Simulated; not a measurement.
# What other settings do to the phonons of PbSe2 (model cell, started as rutile), part 2 of 2

Aim: a phonon run on PbSe2 (model cell, started as rutile) at the usual settings, then tests of other inputs against it.

DFT PBEsol, scalar-relativistic, plane waves, PAW.

So far, highest frequency on the path or at a solved wavevector (cm⁻¹): step 3 (phonons on a q mesh) 173.

The structure was built from a prototype and need not be the compound's stable phase.

## Step 4: Test: another q mesh

The change under test: another q mesh. The response couples k to k + q. Against the base run the input also has a cap on SCF iterations.

input.yaml reads:

```yaml
crystal:
  lattice:
    - [6.5939545271, 0.0, 0.0]
    - [0.0, 6.5939545271, 0.0]
    - [0.0, 0.0, 4.1905182995]
  atoms:
    - { symbol: Pb, position: [0.0, 0.0, 0.0] }
    - { symbol: Pb, position: [0.5, 0.5, 0.5] }
    - { symbol: Se, position: [0.3028381319, 0.3028381319, 0.0] }
    - { symbol: Se, position: [0.6971618681, 0.6971618681, 0.0] }
    - { symbol: Se, position: [0.8028381319, 0.1971618681, 0.5] }
    - { symbol: Se, position: [0.1971618681, 0.8028381319, 0.5] }
kpoints:
  mp_grid: { grid: [6, 6, 8] }
hamiltonian:
  xc: pbesol
scf:
  occupations: { method: methfessel_paxton, width: 0.2 }
  max_iter: 100
output:
  eigenvalues: true
phonons:
  method: dfpt
  qmesh: [5, 5, 3]
  temperatures: { t_max: 1000, t_step: 50 }
  qpath:
    path:
      - [[0.0, 0.0, 0.0], [0.0, 0.5, 0.0], [0.5, 0.5, 0.0], [0.0, 0.0, 0.0], [0.0, 0.0, 0.5], [0.0, 0.5, 0.5], [0.5, 0.5, 0.5], [0.0, 0.0, 0.5]]
      - [[0.0, 0.5, 0.0], [0.0, 0.5, 0.5]]
      - [[0.5, 0.5, 0.0], [0.5, 0.5, 0.5]]
    npoints: 10
```

Started as:

```console
> dft run input.yaml --threads 8 --pin off --max-ram 14336MiB --backend cpu --events-out ev --progress --plain --runs-dir out
```

Numbers of over 12 decimals in the logs are rounded to 6 here.

What it wrote:

```text
Warning: phonons: the dynamical matrix that this run interpolates holds no multipole term above the dipole-dipole one, and a site of this crystal is no centre of inversion, so its interpolated transverse optical and acoustic branches and sound speeds can stay off near Gamma, and the density of states and the thermodynamics with them. What a run solves at a wave vector of phonons.qpoints, Gamma apart, where the deck admits one, is free of this, and under fd what a larger phonons.supercell samples
Warning: the 6x6x8 k mesh does not hold 74 of the 75 requested q, among them q = (0, 0, 0.333333) of phonons.qmesh (the mesh's divisions times q: (0, 0, 2.666667)), which it misses, and the deck smears. If the converged state has partly filled bands (fractional occupations, or a band filled at one k or k + q and empty at another: a metal; a gapped crystal whose smearing reaches a band edge, as Fermi-Dirac does for a gap under about twenty widths; or one whose k mesh leaves the Fermi level beyond a band edge at some k + q) the run will refuse this, after the SCF or at the pair pass of the first q whose k + q partners show such bands. [rest of the remark cut]
Warning: the 6x6x8 k mesh does not hold 74 of the 75 requested q, among them q = (0, 0, 0.333333) of phonons.qmesh (the mesh's divisions times q: (0, 0, 2.666667)), which it misses. Where each spin channel of the converged state fills one whole number of bands, its own, at every k and k + q (a gapped crystal under scf.occupations.method: fixed, without spin polarisation, is such a state), the run solves such a q all  [...]
zone centre: on kpoints.mp_grid the ground state, and the responses unless they are solved on pairs of k-points, stand on 100 of the mesh's 288 k-points, reduced under 2 symmetry operations, with k and −k counted as one. Each operation leaves every solved displacement unchanged or reverses it
Engine: dft, aarch64-unknown-linux-gnu
Pseudopotentials: kind: paw
Pseudopotential: Pb, paw, valence charge 14, recommended cutoff 420 eV (normal), Pb.paw
Pseudopotential: Se, paw, valence charge 16, recommended cutoff 420 eV (normal), Se.paw
Functional definition: PBEsol
  exchange = pbesol_x
  correlation = pbesol_c
Crystal: 6 atoms, lattice volume = 182.205 Å³
Basis set: ecut = 420 eV (smoothed over ±3.0 %; plane waves to 437.0 eV, density to 1747.9 eV), 3783 PW (Γ), exchange–correlation on 96×96×60 points (8 copies of the dense FFT grid, shifted against one another)
Bands: 56, of which v1, the nominal top of the filled ones, is band 46 counted from 1 (45 counted from 0)
Symmetry: 16 space group operations
k-points: 100 of 288 (irreducible under 2 space group operations, time reversal used)
Non-local potential: Pb, projectors of the file, l = 0: 2, l = 1: 2, l = 2: 2, l = 3: 2
[...]
DFPT response loops at Γ: preconditioner auto → Kerker (q_TF=auto, 2.435 Å⁻¹) (partly filled bands, converged f_vac=0.119); β = 1.00, the filter's whole step (`scf.mixing.beta` (0.50) is not read by the response loops under this deck's `scf.mixing.preconditioner`; to damp them name `kerker` or `kerker_dos`, under which they read `scf.mixing.beta`, and type it under 1.00, their step now; both keys bind the ground state too); Broyden in place of MSR1
Step failed. What follows is not a result of the run: it is the report of the last solve that finished, which converged after 10 SCF iterations.
Free energy (F): -45205.827040 eV
Harris-Foulkes:  -45205.827040 eV  (|F-HF|=0.00e0)
Internal energy: -45205.835903 eV  (E = F + TS)
E sigma→0 (E₀):  -45205.829256 eV
Entropy (-TS):   0.008863 eV (1.477 meV/atom)
Fermi energy:    6.418547 eV
Step filling:    the computed levels leave a gap of 0.0013 eV = 0.0 smearing widths at the electron count; against every level under it full and every level over it empty, smearing changes F+E_penalty+E_count by +2.293 meV and its σ→0 estimate by +0.077 meV
--- Per-component energies (eV) ---
  E_band       = -1784.079059
  E_kinetic    = 1051.648727
  E_local      = -13052.836819  (includes V_loc(G=0)·N_el)
  E_nonlocal   = -1663.018419
  E_hartree    = 6172.458038
  E_xc         = -845.465803
  E_vxc        = -650.658890  (∫ρ·V_xc dr)
  E_paw        = -27991.777438  (= ΣΔE_a)
  E_vpaw       = 185.872416  (= ΣTr[D̂ρ^β])
  E_aug_tail   = -0.002117  (compensation charges beyond the density's cutoff)
  E_ewald      = -8881.000107
  E_core_change = 4.158035  (= ΣΔE_core)
  E_smearing   = 0.008863  (= −TS)
  E_closure    = 0.000000  (closes the sum)
  Σ components = -45205.827040   (vs F -45205.827040, Δ=0.00e0)
--- Band table (eV; the first three rows and the last of 100) ---
  k-point 0: bands = [... 42 lower, 5.8039, 5.8039, 6.2818, 6.2818, 6.9054, 7.3235, 8.9596, 8.9596, ... 6 higher]
  k-point 1: bands = [... 42 lower, 5.1478, 6.1207, 6.3077, 6.3077, 6.7828, 7.6818, 9.6591, 9.6591, ... 6 higher]
  k-point 2: bands = [... 42 lower, 4.4635, 6.1236, 6.1236, 6.4360, 6.4678, 7.9566, 10.3631, 10.8224, ... 6 higher]
  k-point 99: bands = [... 42 lower, 5.8940, 5.8940, 6.0128, 6.0128, 6.4469, 6.4469, 11.2082, 11.2082, ... 6 higher]
End of that report.
Error: the 6x6x8 k mesh cannot serve 74 of the 75 requested q, among them q = (0, 0, 0.333333) of phonons.qmesh (the mesh's divisions times q: (0, 0, 2.666667)), which it misses, and this state has partly filled bands (fractional occupations, or a band filled at one k or k + q and empty at another: a metal; a gapped crystal whose smearing reaches a band edge, as Fermi-Dirac does for a gap under about twenty widths; or one whose k mesh leaves the Fermi level beyond a band edge at some k + q). For such a state the DFPT dynamical matrix is right only where every k + q is again a mesh point; [rest of the remark cut]
```

The job ended after 2.1 min (8 threads of Arm Neoverse N1, shared host; peak memory 2.1 GiB).

The run ended with an error.

The fault put into the input: a q mesh that the k mesh doesn't hold.

## Step 5: Test: Gaussian smearing 0.3 eV

The change under test: Gaussian smearing 0.3 eV. Smearing changes how the states near the Fermi level or the gap screen a displacement.

input.yaml: that of step 4 with these lines changed.

```diff
@@ -17,4 +17,3 @@
 scf:
-  occupations: { method: methfessel_paxton, width: 0.2 }
-  max_iter: 100
+  occupations: { method: gaussian, width: 0.3 }
 output:
@@ -23,3 +22,3 @@
   method: dfpt
-  qmesh: [5, 5, 3]
+  qmesh: [2, 2, 2]
   temperatures: { t_max: 1000, t_step: 50 }
```

What it wrote:

```text
Warning: phonons: the dynamical matrix that this run interpolates holds no multipole term above the dipole-dipole one, and a site of this crystal is no centre of inversion, so its interpolated transverse optical and acoustic branches and sound speeds can stay off near Gamma, and the density of states and the thermodynamics with them. What a run solves at a wave vector of phonons.qpoints, Gamma apart, where the deck admits one, is free of this, and under fd what a larger phonons.supercell samples
Engine: dft, aarch64-unknown-linux-gnu
Pseudopotentials: kind: paw
Pseudopotential: Pb, paw, valence charge 14, recommended cutoff 420 eV (normal), Pb.paw
Pseudopotential: Se, paw, valence charge 16, recommended cutoff 420 eV (normal), Se.paw
Functional definition: PBEsol
  exchange = pbesol_x
  correlation = pbesol_c
Crystal: 6 atoms, lattice volume = 182.205 Å³
Basis set: ecut = 420 eV, 3511 PW (Γ), exchange–correlation on 96×96×60 points (8 copies of the dense FFT grid, shifted against one another)
Bands: 56, of which v1, the nominal top of the filled ones, is band 46 counted from 1 (45 counted from 0)
Symmetry: 16 space group operations
k-points: 50 of 288
Non-local potential: Pb, projectors of the file, l = 0: 2, l = 1: 2, l = 2: 2, l = 3: 2
Non-local potential: Se, projectors of the file, l = 0: 2, l = 1: 2, l = 2: 3, l = 3: 1
PAW form: soft (Blöchl's): semilocal exchange-correlation on the pseudo side does not see the compensation charge
PAW frozen core: Pb, regenerated for the run's functional, and the local potential with it (the file was generated under x = pbe(κ = 0.804, μ = 0.219515), c = pbe(β = 0.066725))
PAW frozen core: Se, regenerated for the run's functional, and the local potential with it (the file was generated under x = pbe(κ = 0.804, μ = 0.219515), c = pbe(β = 0.066725))
PAW one-centre angular grid: Pb, 590 points (default); XC on 64 Gauss nodes
PAW one-centre angular grid: Se, 590 points (default); XC on 64 Gauss nodes
Initial density: superposition of atomic densities (neutral atoms: chi_scale 0, normalization atom), corrected by the library's trained network
Initial wavefunctions: pseudopotential atomic-orbital guess
Functional: x = pbesol(κ = 0.804, μ = 0.123457), c = pbesol(β = 0.046)
SCF iter   1: F=—  HF=-45205.931142 eV  |F-HF|=—  |Δ(HF+E_count)|=         —  Δρ=2.69e-3  dr2=1.58e-2  ethr=1.77e-3  ⟨swp⟩=7.0  Hψ=11207  notcnv=0
preconditioner: auto → LDOS  [metal: Δε(μ)=0.007 eV  Ē_g=13.964 eV  σ=0.300 eV  W_gap=0.01  n_scr=46 (ndim 8)  ℏωp=19.8 eV  f_vac=0.123  D(μ)=4.65/eV (n_scr^D=38)  β→1.0]
SCF iter   2: F=—  HF=-45205.926376 eV  |F-HF|=—  |Δ(HF+E_count)|=   4.77e-3  Δρ=9.83e-4  dr2=1.38e-3  ethr=1.72e-5  ⟨swp⟩=2.0  Hψ=5570  notcnv=0
SCF iter   3: F=—  HF=-45205.925782 eV  |F-HF|=—  |Δ(HF+E_count)|=   5.94e-4  Δρ=3.35e-4  dr2=2.44e-4  ethr=1.50e-6  ⟨swp⟩=2.0  Hψ=5002  notcnv=0
[...]
SCF iter   8: F=—  HF=-45205.925665 eV  |F-HF|=—  |Δ(HF+E_count)|=   4.25e-9  Δρ=3.78e-7  dr2=2.86e-10  ethr=3.38e-12  ⟨swp⟩=2.0  Hψ=5033  notcnv=0
SCF iter   9: F=—  HF=-45205.925665 eV  |F-HF|=—  |Δ(HF+E_count)|=  8.73e-11  Δρ=1.22e-7  dr2=2.41e-11  ethr=1.00e-12  ⟨swp⟩=2.0  Hψ=3176  notcnv=0
SCF iter  10: F=-45205.925665 eV  HF=-45205.925665 eV  |F-HF|=0.00e0  |Δ(HF+E_count)|=    0.00e0  Δρ=2.12e-8  dr2=3.62e-13  ethr=1.00e-12  ⟨swp⟩=11.3  Hψ=14294  notcnv=0
SCF 1 converged in 10 iterations: F = -45205.925665 eV  dr2 = 3.62e-13
[...]
eigensolver tolerance schedule: the retry pair's looser diagonalisation over-reported the residual by 1216434.25 of it (diagonalisation noise at an unbounded share of the residual, at the tolerance the schedule requests for it); recorded, not acted on — ethr = c·dr2/N_el stays at c = 1.0e-1
[...]
SCF 2 converged in 5 iterations: F = -45205.925665 eV  dr2 = 7.31e-12
[...]
k-points: 104 of 288 (irreducible under 2 space group operations, time reversal used)
[...]
WARN: phonons: the run's symmetry doesn't show that the Born effective charges vanish, and it interpolates frequencies without the dipole-dipole term. In a polar insulator or semiconductor they then lack LO-TO splitting, and the branches near Gamma, sound speeds, density of states, thermodynamics and thermal conductivity can be off. Where the input admits it, phonons.dielectric: true or phonons.non_analytic_term supplies the term (a sheet's or wire's own needs phonons.isolated: true). The run goes on without its unit cell's response to a homogeneous field, whose tensors the term is made of, since the solve failed (did not converge after 100 iterations: [rest of the remark cut]
NSCF: frozen V_eff on 50 k-points
WARN: eigensolver did not converge (k=6): 1 band(s) unlocked after 20 sweeps at ethr=1.37e-12 eV (storage-precision floor; scheduled 1.00e-12 eV) (lowest unlocked band 55, counted from 0; max residual 6.53e-6 eV among the unlocked bands, 6.53e-6 eV over every band; other slots of this pass that fall short are told together in one closing line; warning suppressed until the next SCF loop or pass starts)
WARN: eigensolver did not converge in 6 slots of this pass, the one above among them; of largest residual over every band (k=21): 1 band(s) unlocked (lowest unlocked band 55, counted from 0; max residual 9.23e-6 eV among the unlocked bands, 9.23e-6 eV over every band); of lowest unlocked band (k=6): band 55
NSCF: frozen V_eff on 100 k-points
DFPT response loops at q = (0, 0, 0) (fractional): preconditioner auto → Kerker (q_TF=auto, 2.435 Å⁻¹) (partly filled bands, converged f_vac=0.117); β = 1.00, the filter's whole step (`scf.mixing.beta` (0.50) is not read by the response loops under this deck's `scf.mixing.preconditioner`; to damp them name `kerker` or `kerker_dos`, under which they read `scf.mixing.beta`, and type it under 1.00, their step now; both keys bind the ground state too); Broyden in place of MSR1
NSCF: frozen V_eff on 200 k-points
DFPT response loops at q = (0, 0, -0.5) (fractional): mixed as the last ones told, above
NSCF: frozen V_eff on 200 k-points
DFPT response loops at q = (0, -0.5, 0) (fractional): mixed as the last ones told, above
NSCF: frozen V_eff on 200 k-points
DFPT response loops at q = (0, -0.5, -0.5) (fractional): mixed as the last ones told, above
NSCF: frozen V_eff on 200 k-points
DFPT response loops at q = (-0.5, -0.5, 0) (fractional): mixed as the last ones told, above
```

Elapsed: 13 min, on 8 threads; peak memory 3.1 GiB.

The run was cut off at its time limit.

The program's message: “Warning: rende”

## Step 6: Outcome

| Property | Result |
| --- | --- |
| highest optical mode at the zone centre (no LO-TO term), base | 164 cm⁻¹ |
| lowest optical zone-centre mode, base | -74.0 cm⁻¹ |

In words: With another q mesh the run ended with an error: a q mesh that the k mesh doesn't hold. With Gaussian smearing 0.3 eV the run was stopped at its time limit after 782 s, which says nothing on the setting. The base run itself has imaginary modes: it ran to its end, but the structure is not a minimum. The q mesh stands for a supercell only 8.4 Å across, so branches between the solved wavevectors are rough. With no gap, or one that is small against the smearing, the frequencies hang on the k mesh and the smearing, most of all near Kohn anomalies. A semilocal functional can close a gap that the real compound would have, so the metallic treatment may be an artefact of the level. Spin-orbit coupling is left out, which can matter for the heavy elements here. A phonon run warned that its eigensolver left some bands unconverged in a pass. The starting cell was built on a prototype and not taken from a measurement, so the phase need not exist. These are harmonic frequencies at zero temperature: anharmonic shifts, linewidths and thermal expansion are left out.

[Logs are printed without paths, hosts, clocks, repeated set-up lines and the standing remarks that a program may print on its own settings, such as how far it seeks lower states.]

[Hosts, paths, dates, database ids (printed as entryN), source tags and the programs' standing remarks are cut or masked in the printed files.]
